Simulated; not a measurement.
# Lattice and modes of ZnS(1−x)Se(x) (zinc blende start)

Aim: how do volume, mixing energy and zone-centre response change with x in ZnS(1−x)Se(x) (zinc blende start)?

Calculated with an electronic-structure code; DFT LDA, scalar-relativistic, plane waves, PAW; PAW set soft_1.

### 1. The structure

It takes space group F-43m (No. 216, cubic). The conventional cell has a = 5.410 Å, b = 5.410 Å, c = 5.410 Å, α = 90.00°, β = 90.00°, γ = 90.00°. S has 4 Zn at 2.34 Å nearest. Nearest to Zn lie 4 S at 2.34 Å. Farther neighbours and most contacts between anions are not listed.

### 2. First relaxation: x = 0

The cell for x = 0 and its atoms are relaxed from a typed start.

Input file input.yaml:

```yaml
crystal:
  lattice:
    - [5.41, 0.0, 0.0]
    - [0.0, 5.41, 0.0]
    - [0.0, 0.0, 5.41]
  atoms:
    - { symbol: S, position: [0.25, 0.25, 0.25] }
    - { symbol: S, position: [0.75, 0.75, 0.25] }
    - { symbol: S, position: [0.75, 0.25, 0.75] }
    - { symbol: S, position: [0.25, 0.75, 0.75] }
    - { symbol: Zn, position: [0.0, 0.0, 0.0] }
    - { symbol: Zn, position: [0.5, 0.5, 0.0] }
    - { symbol: Zn, position: [0.5, 0.0, 0.5] }
    - { symbol: Zn, position: [0.0, 0.5, 0.5] }
kpoints:
  mp_grid: { grid: [6, 6, 6] }
hamiltonian:
  xc: lda
  pseudopotentials: { kind: paw, paw: { folder: soft_1 }, xc_functional: pbe }
scf:
  occupations: { method: gaussian, width: 0.02 }
output:
  forces: true
  stress: true
  eigenvalues: true
relax:
  adjacent_minimum: "off"
  f_tol: 0.004
  max_steps: 80
  cell: { stress_tol: 0.04 }
```

Launch:

```sh
$ dft run input.yaml --threads 4 --pin off --max-ram 16384MiB --backend cpu --events-out ev --progress --plain --runs-dir out
```

Numbers of over 12 decimals in the logs are rounded to 6 here.

Output:

```text
Engine: dft, aarch64-unknown-linux-gnu
Pseudopotentials: kind: paw
Pseudopotential: S, paw, valence charge 6, recommended cutoff 420 eV (normal), soft_1/S.paw
Pseudopotential: Zn, paw, valence charge 12, recommended cutoff 420 eV (normal), soft_1/Zn.paw
Functional definition: SPW92
  exchange = slater_x
  correlation = pw_c
Crystal: 8 atoms, lattice volume = 158.340 Å³
[...]
cell:  # Å, volume = 148.5907 Å³
    - [5.296600, 0, 0]
    - [0, 5.296600, 0]
    - [0, 0, 5.296600]
  atoms:
    - { symbol: S, position: [0.25, 0.25, 0.25] }
    - { symbol: S, position: [0.75, 0.75, 0.25] }
    - { symbol: S, position: [0.75, 0.25, 0.75] }
    - { symbol: S, position: [0.25, 0.75, 0.75] }
    - { symbol: Zn, position: [0, 0, 0] }
    - { symbol: Zn, position: [0.5, 0.5, 0] }
    - { symbol: Zn, position: [0.5, 0, 0.5] }
    - { symbol: Zn, position: [0, 0.5, 0.5] }
[key lines of the parts left out:]
SCF converged after 7 iterations
Free energy (F): -16469.770554 eV
Fermi energy:    7.358938 eV
P = ⅓ Tr σ = -0.0003 GPa (-0.003 kbar)
```

Run time: 20 s. Hardware: 4 threads of Arm Neoverse V2, shared host; peak memory 0.58 GiB.

Relaxation path:

```
step  energy less that of the first step (eV)  largest force component (eV/Å)  pressure (GPa)  volume (Å³)
   1                                   0.0000                          0.0000           -4.77       158.34
   2                                  -0.1329                          0.0000           -1.99       152.24
   3                                  -0.1571                          0.0000            0.25       148.16
   4                                  -0.1573                          0.0000            0.00       148.59
  5*                                  -0.1538                          0.0000            0.00       148.59
```

Relaxation steps marked * repeat the geometry before them on a plane-wave basis chosen anew for their cell, so energy and pressure can jump there.

Forces are held to the 96 operations that the run works with; a distortion that breaks them can't arise in this run.

```
conventional cell, symmetrised  before  after  change
                         a (Å)   5.410  5.297  -2.1 %
                         b (Å)   5.410  5.297  -2.1 %
                         c (Å)   5.410  5.297  -2.1 %
              volume (Å³/atom)   19.79  18.57  -6.2 %
```

Final coordinates:

```cif
data_structure
_symmetry_space_group_name_H-M 'P 1'
_symmetry_Int_Tables_number 1
_cell_length_a 5.2966
_cell_length_b 5.2966
_cell_length_c 5.2966
_cell_angle_alpha 90.000
_cell_angle_beta 90.000
_cell_angle_gamma 90.000
_cell_volume 148.59
loop_
_atom_site_label
_atom_site_type_symbol
_atom_site_fract_x
_atom_site_fract_y
_atom_site_fract_z
_atom_site_occupancy
S1 S 0.25000 0.25000 0.25000 1
S2 S 0.75000 0.75000 0.25000 1
S3 S 0.75000 0.25000 0.75000 1
S4 S 0.25000 0.75000 0.75000 1
Zn5 Zn 0.00000 0.00000 0.00000 1
Zn6 Zn 0.50000 0.50000 0.00000 1
Zn7 Zn 0.50000 0.00000 0.50000 1
Zn8 Zn 0.00000 0.50000 0.50000 1
```

This step gave:

```
pressure          : -2.67e-4 GPa
gap on the k-mesh : 2.120 eV
volume per atom   : 18.57 Å³
```

The relaxation ends at 18.57 Å³/atom.

### 3. Relaxation of a member: x = 0

The relaxation for x = 0 is finished with tight tolerances.

input.yaml, the sections that differ from step 2:

```yaml
crystal:
  lattice:
    - [5.2965999464, 0.0, 0.0]
    - [0.0, 5.2965999464, 0.0]
    - [0.0, 0.0, 5.2965999464]
  atoms:
    - { symbol: S, position: [0.25, 0.25, 0.25] }
    - { symbol: S, position: [0.75, 0.75, 0.25] }
    - { symbol: S, position: [0.75, 0.25, 0.75] }
    - { symbol: S, position: [0.25, 0.75, 0.75] }
    - { symbol: Zn, position: [0.0, 0.0, 0.0] }
    - { symbol: Zn, position: [0.5, 0.5, 0.0] }
    - { symbol: Zn, position: [0.5, 0.0, 0.5] }
    - { symbol: Zn, position: [0.0, 0.5, 0.5] }
scf:
  occupations: { method: fixed }
relax:
  adjacent_minimum: "off"
  f_tol: 0.001
  max_steps: 60
  cell: { stress_tol: 0.01 }
# kpoints, hamiltonian, output: as in step 2
```

Output:

```text
[...]
Crystal: 8 atoms, lattice volume = 148.591 Å³
Basis set: ecut = 420 eV, 2945 PW (Γ)
Bands: 44, of which v1, the nominal top of the filled ones, is band 36 counted from 1 (35 counted from 0)
Symmetry: 96 space group operations
[...]
k-points: 20 of 216 (time reversal used)
[...]
- [0.0, 0.0, 5.2965999464]
  atoms:
    - { symbol: S, position: [0.250000, 0.250000, 0.250000] }
    - { symbol: S, position: [0.750000, 0.750000, 0.250000] }
    - { symbol: S, position: [0.750000, 0.250000, 0.750000] }
    - { symbol: S, position: [0.250000, 0.750000, 0.750000] }
    - { symbol: Zn, position: [0.0, 0.0, 0.0] }
    - { symbol: Zn, position: [0.500000, 0.500000, 0.0] }
    - { symbol: Zn, position: [0.500000, 0.0, 0.500000] }
    - { symbol: Zn, position: [0.0, 0.500000, 0.500000] }
[key lines of the parts left out:]
SCF converged after 9 iterations
Free energy (F): -16469.770554 eV
Fermi energy:    6.299022 eV
P = ⅓ Tr σ = -0.0003 GPa (-0.003 kbar)
```

The job ended after 7.5 s (4 threads; peak memory 0.54 GiB; 29 s of CPU time).

Little changed from the start: no atom moved by 0.005 Å and no cell edge by 0.1 %.

The forces vanish by symmetry.

### 4. Zone-centre modes of the member: x = 0

The zone-centre modes follow for x = 0, with the response to a field. This cell is a multiple of the primitive cell of the parent lattice, whose zone-edge modes fold onto its centre.

input.yaml, as its differences from that of step 3:

```diff
@@ -22,9 +22,6 @@
 output:
-  forces: true
-  stress: true
   eigenvalues: true
-relax:
-  adjacent_minimum: "off"
-  f_tol: 0.001
-  max_steps: 60
-  cell: { stress_tol: 0.01 }
+phonons:
+  method: dfpt
+  dielectric: true
+  rigid_motions: translations
```

Output:

```text
[...]
Crystal: 8 atoms, lattice volume = 148.591 Å³
Basis set: ecut = 420 eV, 2945 PW (Γ), exchange–correlation on 72×72×72 points (8 copies of the dense FFT grid, shifted against one another)
Bands: 44, of which v1, the nominal top of the filled ones, is band 36 counted from 1 (35 counted from 0)
Symmetry: 96 space group operations
k-points: 68 of 216 (irreducible under 2 space group operations, time reversal used)
[...]
SCF iter   1: F=—  HF=-16470.186936 eV  |F-HF|=—  |Δ(HF+E_count)|=         —  Δρ=3.81e-2  dr2=1.35e0  ethr=3.10e-3  ⟨swp⟩=5.1  Hψ=12463  notcnv=0  defer=271
[...]
SCF iter  11: F=-16469.770553 eV  HF=-16469.770553 eV  |F-HF|=7.28e-12  |Δ(HF+E_count)|=  4.73e-11  Δρ=4.75e-8  dr2=2.35e-12  ethr=1.00e-12  ⟨swp⟩=16.6  Hψ=22758  notcnv=0
SCF 1 converged in 11 iterations: F = -16469.770553 eV  dr2 = 2.35e-12
[...]
DFPT response loops at Γ: preconditioner auto → Resta (q_TF=auto, 2.418 Å⁻¹)  ε∞=5.3 (no band partly filled); β = 1.00, the filter's whole step (`scf.mixing.beta` (0.50) is not read by the response loops at its default; to damp them type it under 1.00, their step now; it binds the ground state too); Broyden in place of MSR1
── the response to a field inside a basis, on 6×6×6 k-points: an SCF that follows is theirs, and a resumed run solves both again ──
Bands: 37, of which v1, the nominal top of the filled ones, is band 36 counted from 1 (35 counted from 0)
k-points: 10 of 216 (time reversal used)
[...]
Eigensolver: Dense (10 Hₖ)
SCF iter   1: F=—  HF=-16469.661999 eV  |F-HF|=—  |Δ(HF+E_count)|=         —  Δρ=4.25e-4  dr2=7.32e-5  ethr=1.00e-1
[...]
SCF iter   5: F=-16469.661999 eV  HF=-16469.661999 eV  |F-HF|=5.02e-10  |Δ(HF+E_count)|=   1.49e-7  Δρ=4.36e-6  dr2=3.11e-8  ethr=7.28e-10
SCF 1 converged in 5 iterations: F = -16469.661999 eV  dr2 = 3.11e-8
[...]
WARN: field response: ε∞ stands inside a basis, on 6×6×6 points; the force constants stand on the 6×6×6 k-mesh, whose period is 12.30 times the interband length at k = (0.0000, 0.0000, 0.0000), direct gap 2.120 eV, under 14: take them and everything formed from them as unconverged, and compare with a denser kpoints.mp_grid
SCF converged after 11 iterations
Free energy (F): -16469.770553 eV
[...]
Internal energy: -16469.770553 eV  (E = F + TS)
E sigma→0 (E₀):  -16469.770553 eV
Fermi energy:    6.299023 eV
[...]
--- Band table (eV; the first three rows and the last of 68) ---
  k-point 0: bands = [... 32 lower, 3.8221, 6.2990, 6.2990, 6.2990, 8.4186, 9.3496, 9.3496, 9.3496, ... 4 higher]
  k-point 1: bands = [... 32 lower, 3.9605, 5.6832, 6.0766, 6.0766, 9.0949, 9.4870, 9.7939, 9.7939, ... 4 higher]
  k-point 2: bands = [... 32 lower, 4.3469, 4.6360, 5.5389, 5.5389, 9.8857, 10.1935, 10.6630, 10.8968, ... 4 higher]
  k-point 67: bands = [... 32 lower, 5.3295, 5.3295, 5.3295, 5.3295, 9.4983, 9.4983, 9.4983, 9.4983, ... 4 higher]
--- Phonons (Γ-DFPT): 2 representative perturbations + reference, on 68 of 216 k-points (Σ response iterations 7) ---
  k mesh reduced under 2 symmetry operations, with k and −k counted as one. Each operation leaves every solved perturbation unchanged. A smaller set is not considered because the run solves the response to a homogeneous field
  ASR residual: 3.117e-5 → 0.000e0 eV/Å²; symmetrization residual: 4.868e-6 eV/Å²
  ASR residual per site (eV/Å²): 1.42e-5 1.42e-5 1.42e-5 1.42e-5 3.12e-5 3.12e-5 3.12e-5 3.12e-5
  Γ frequencies (cm⁻¹): 0.00 0.00 0.00 92.41 92.41 92.41 92.41 92.41 92.41 217.29 217.29 217.29 290.75 290.75 290.75 324.77 324.77 324.77 324.77 324.77 324.77 334.51 334.51 334.51
  ε∞ (high-frequency dielectric tensor):
        6.177773    -0.000000     0.000000
       -0.000000     6.177773    -0.000000
        0.000000    -0.000000     6.177773
  ε⁰ (static dielectric tensor: ions relaxed, cell fixed):
        8.803932    -0.000000    -0.000000
       -0.000000     8.803932    -0.000000
       -0.000000    -0.000000     8.803932
  ε⁰ − ε∞ (ionic part):
        2.626159    -0.000000    -0.000000
       -0.000000     2.626159    -0.000000
       -0.000000    -0.000000     2.626159
  softest optical mode at Γ: 92.41 cm⁻¹; the repairs (sum rule, projections) moved no ω² at Γ by more than (1.06 cm⁻¹)²
  Born effective charges Z* (e; rows j = field, columns β = displacement):
    site 0:
        -1.89878    0.00000    0.00000
         0.00000   -1.89878    0.00000
         0.00000    0.00000   -1.89878
    site 1:
        -1.89878   -0.00000    0.00000
        -0.00000   -1.89878    0.00000
         0.00000    0.00000   -1.89878
    site 2:
        -1.89878   -0.00000   -0.00000
        -0.00000   -1.89878    0.00000
        -0.00000    0.00000   -1.89878
    site 3:
        -1.89878    0.00000   -0.00000
         0.00000   -1.89878    0.00000
         0.00000    0.00000   -1.89878
    site 4:
         1.89878    0.00000    0.00000
         0.00000    1.89878   -0.00000
        -0.00000   -0.00000    1.89878
    site 5:
         1.89878    0.00000   -0.00000
         0.00000    1.89878   -0.00000
         0.00000   -0.00000    1.89878
    site 6:
         1.89878   -0.00000    0.00000
        -0.00000    1.89878   -0.00000
         0.00000   -0.00000    1.89878
    site 7:
         1.89878    0.00000    0.00000
         0.00000    1.89878   -0.00000
         0.00000   -0.00000    1.89878
  Z* charge neutrality: 2.220e-4 e pre-enforcement
  solved inside a basis spanned on kpoints, on 6×6×6 k-points, its susceptibility summed on 10×10×10: ε∞ is read to err by 1.7e-2, Z* by 1.5e-2 e (field_mesh: kpoints solves on kpoints); Z* is corrected for what the basis lacks
  optical modes at Γ without the LO–TO term, one row a degenerate level:
      ω (cm⁻¹)  modes    IR ((D/Å)²/amu)
         92.41      6             0.0000
        217.29      3             0.0000
        290.75      3            46.4004
        324.77      6             0.0000
        334.51      3             0.0000
  optical modes at Γ + LO–TO along q̂ = [1.0000, 0.0000, 0.0000]:
      ω (cm⁻¹)  modes    IR ((D/Å)²/amu)
         92.41      6             0.0000
        217.29      3             0.0000
[...]
optical modes at Γ + LO–TO along q̂ = [0.0000, 1.0000, 0.0000]:
      ω (cm⁻¹)  modes    IR ((D/Å)²/amu)
         92.41      6             0.0000
        217.29      3             0.0000
        290.75      2            30.9336
        324.77      6             0.0000
        334.51      3             0.0000
        347.09      1            15.4668
  optical modes at Γ + LO–TO along q̂ = [0.0000, 0.0000, 1.0000]:
      ω (cm⁻¹)  modes    IR ((D/Å)²/amu)
         92.41      6             0.0000
        217.29      3             0.0000
        290.75      2            30.9336
        324.77      6             0.0000
        334.51      3             0.0000
        347.09      1            15.4668
```

Run time: 78 s. Hardware: 4 threads; peak memory 2.3 GiB; 5 min of CPU time.

Reading the cycles: dr2 is the Hartree energy of the density residual (eV), the measure of convergence; HF is the Harris–Foulkes estimate of the energy, which meets the free energy F at convergence.

This step gave:

```yaml
sum_rule_residual_before_enforcement: 3.12e-5 eV/Å²
miss_of_the_charge_sum_rule: 2.22e-4 e
estimated_error_of_the_dielectric_tensor: 0.01674
estimated_error_of_the_born_charges: 0.01479 e
mean_high_frequency_dielectric_constant: 6.178
largest_born_charge_third_of_the_trace: -1.899 e
mean_static_dielectric_constant: 8.804
top_of_the_zone_centre_spectrum_with_the_field: 347.1 cm⁻¹
highest_mode_at_the_zone_centre_of_this_cell_no_lo_to_term: 334.5 cm⁻¹
lowest_mode_at_the_zone_centre_of_this_cell_translations_apart: 92.41 cm⁻¹
```

Without the LO-TO term. Patterns of degenerate modes are one choice out of their space. Modes at Γ, with each element's share of the kinetic energy:

| mode | frequency (cm⁻¹) | S % | Zn % |
| --- | --- | --- | --- |
| 1 | 0.0 | 33 | 67 |
| 2 | 0.0 | 33 | 67 |
| 3 | 0.0 | 33 | 67 |
| 4 | 92.4 | 18 | 82 |
| 5 | 92.4 | 18 | 82 |
| 6 | 92.4 | 18 | 82 |
| 7 | 92.4 | 18 | 82 |
| 8 | 92.4 | 18 | 82 |
| 9 | 92.4 | 18 | 82 |
| 10 | 217.3 | 0 | 100 |
| 11 | 217.3 | 0 | 100 |
| 12 | 217.3 | 0 | 100 |
| 13 | 290.8 | 67 | 33 |
| 14 | 290.8 | 67 | 33 |
| 15 | 290.8 | 67 | 33 |
| 16 | 324.8 | 82 | 18 |
| 17 | 324.8 | 82 | 18 |
| 18 | 324.8 | 82 | 18 |
| 19 | 324.8 | 82 | 18 |
| 20 | 324.8 | 82 | 18 |
| 21 | 324.8 | 82 | 18 |
| 22 | 334.5 | 100 | 0 |
| 23 | 334.5 | 100 | 0 |
| 24 | 334.5 | 100 | 0 |

Displacements in mode 7 (92.4 cm⁻¹), the largest set to 1:
```
S1  -0.15 -0.15 -0.31
S2   0.44  0.60  0.31
S3  -0.44  0.15 -0.04
S4   0.15 -0.60  0.04
Zn5  0.08  0.00 -1.00
Zn6  0.60  0.42  1.00
Zn7 -0.60  0.00  0.12
Zn8 -0.08 -0.42 -0.12
```

Displacements in mode 13 (290.8 cm⁻¹), the largest set to 1:
```
S1  -0.04  0.07  1.00
S2  -0.04  0.07  1.00
S3  -0.04  0.07  1.00
S4  -0.04  0.07  1.00
Zn5  0.02 -0.03 -0.49
Zn6  0.02 -0.03 -0.49
Zn7  0.02 -0.03 -0.49
Zn8  0.02 -0.03 -0.49
```

Levels of the cell without the LO-TO term. Lines of the infrared spectrum (strongest = 100):

```
position (cm⁻¹)  relative intensity
             92                 0.0
            217                 0.0
            291                 100
            325                 0.0
            334                 0.0
```

Without the field, and with the three translations set apart, the lowest mode of the cell is real, 92.4 cm⁻¹, and the highest lies at 334.5 cm⁻¹.

The log warns of the k mesh: “the force constants stand on the 6×6×6 k-mesh, whose period is 12.30 times the interband length at k = (0.0000, 0.0000, 0.0000), direct gap 2.120 eV, under 14: take them and everything formed from them as unconverged”. So the frequencies of this run count as unconverged too.

### 5. First relaxation: x = 1

The cell for x = 1 and its atoms are relaxed from a typed start.

System of this step: ZnSe. Symmetry: F-43m, No. 216, cubic system. The conventional cell has a = 5.670 Å, b = 5.670 Å, c = 5.670 Å, α = 90.00°, β = 90.00°, γ = 90.00°. Nearest to Zn lie 4 Se at 2.46 Å. Se has 4 Zn at 2.46 Å nearest. Farther neighbours and most contacts between anions are not listed.

Input file input.yaml:

```yaml
crystal:
  lattice:
    - [5.67, 0.0, 0.0]
    - [0.0, 5.67, 0.0]
    - [0.0, 0.0, 5.67]
  atoms:
    - { symbol: Zn, position: [0.0, 0.0, 0.0] }
    - { symbol: Zn, position: [0.5, 0.5, 0.0] }
    - { symbol: Zn, position: [0.5, 0.0, 0.5] }
    - { symbol: Zn, position: [0.0, 0.5, 0.5] }
    - { symbol: Se, position: [0.25, 0.25, 0.25] }
    - { symbol: Se, position: [0.75, 0.75, 0.25] }
    - { symbol: Se, position: [0.75, 0.25, 0.75] }
    - { symbol: Se, position: [0.25, 0.75, 0.75] }
kpoints:
  mp_grid: { grid: [6, 6, 6] }
hamiltonian:
  xc: lda
  pseudopotentials: { kind: paw, paw: { folder: soft_1 }, xc_functional: pbe }
scf:
  occupations: { method: gaussian, width: 0.02 }
output:
  forces: true
  stress: true
  eigenvalues: true
relax:
  adjacent_minimum: "off"
  f_tol: 0.004
  max_steps: 80
  cell: { stress_tol: 0.04 }
```

Output:

```text
[...]
Crystal: 8 atoms, lattice volume = 182.284 Å³
Basis set: ecut = 420 eV, 3575 PW (Γ)
Bands: 68, of which v1, the nominal top of the filled ones, is band 56 counted from 1 (55 counted from 0)
Symmetry: 96 space group operations
[...]
k-points: 20 of 216 (time reversal used)
[...]
- [0, 5.567290, 0]
    - [0, 0, 5.567290]
  atoms:
    - { symbol: Zn, position: [0, 0, 0] }
    - { symbol: Zn, position: [0.500000, 0.500000, 0] }
    - { symbol: Zn, position: [0.500000, 0, 0.500000] }
    - { symbol: Zn, position: [0, 0.500000, 0.500000] }
    - { symbol: Se, position: [0.250000, 0.250000, 0.250000] }
    - { symbol: Se, position: [0.750000, 0.750000, 0.250000] }
    - { symbol: Se, position: [0.750000, 0.250000, 0.750000] }
    - { symbol: Se, position: [0.250000, 0.750000, 0.750000] }
[key lines of the parts left out:]
SCF converged after 7 iterations
Free energy (F): -34523.445798 eV
Fermi energy:    7.581284 eV
P = ⅓ Tr σ = -0.0010 GPa (-0.010 kbar)
```

The job ended after 29 s (4 threads; peak memory 0.73 GiB; 1.9 min of CPU time).

Relaxation path:

| step | energy less that of the first step (eV) | largest force component (eV/Å) | pressure (GPa) | volume (Å³) |
| --- | --- | --- | --- | --- |
| 1 | 0.0000 | 0.0000 | -3.47 | 182.28 |
| 2 | -0.1093 | 0.0000 | -0.68 | 174.22 |
| 3 | -0.1133 | 0.0000 | 0.07 | 172.38 |
| 4 | -0.1133 | 0.0000 | 0.00 | 172.56 |
| 5* | -0.1109 | 0.0000 | 0.00 | 172.56 |

Relaxation steps marked * repeat the geometry before them on a plane-wave basis chosen anew for their cell, so energy and pressure can jump there.

The run keeps the 96 symmetry operations that it works with, so distortions that break them were not tested.

```csv
"conventional cell, symmetrised",before,after,change
a (Å),5.670,5.567,-1.8 %
b (Å),5.670,5.567,-1.8 %
c (Å),5.670,5.567,-1.8 %
volume (Å³/atom),22.79,21.57,-5.3 %
```

The relaxation ends at 21.57 Å³/atom.

The cell shrank by 5.3 % in volume.

(Part 1 of 2 ends here.)

[Logs are printed without paths, hosts, clocks, repeated set-up lines and the standing remarks that a program may print on its own settings, such as how far it seeks lower states.]

[Hosts, paths, dates, database ids (printed as entryN), source tags and the programs' standing remarks are cut or masked in the printed files.]
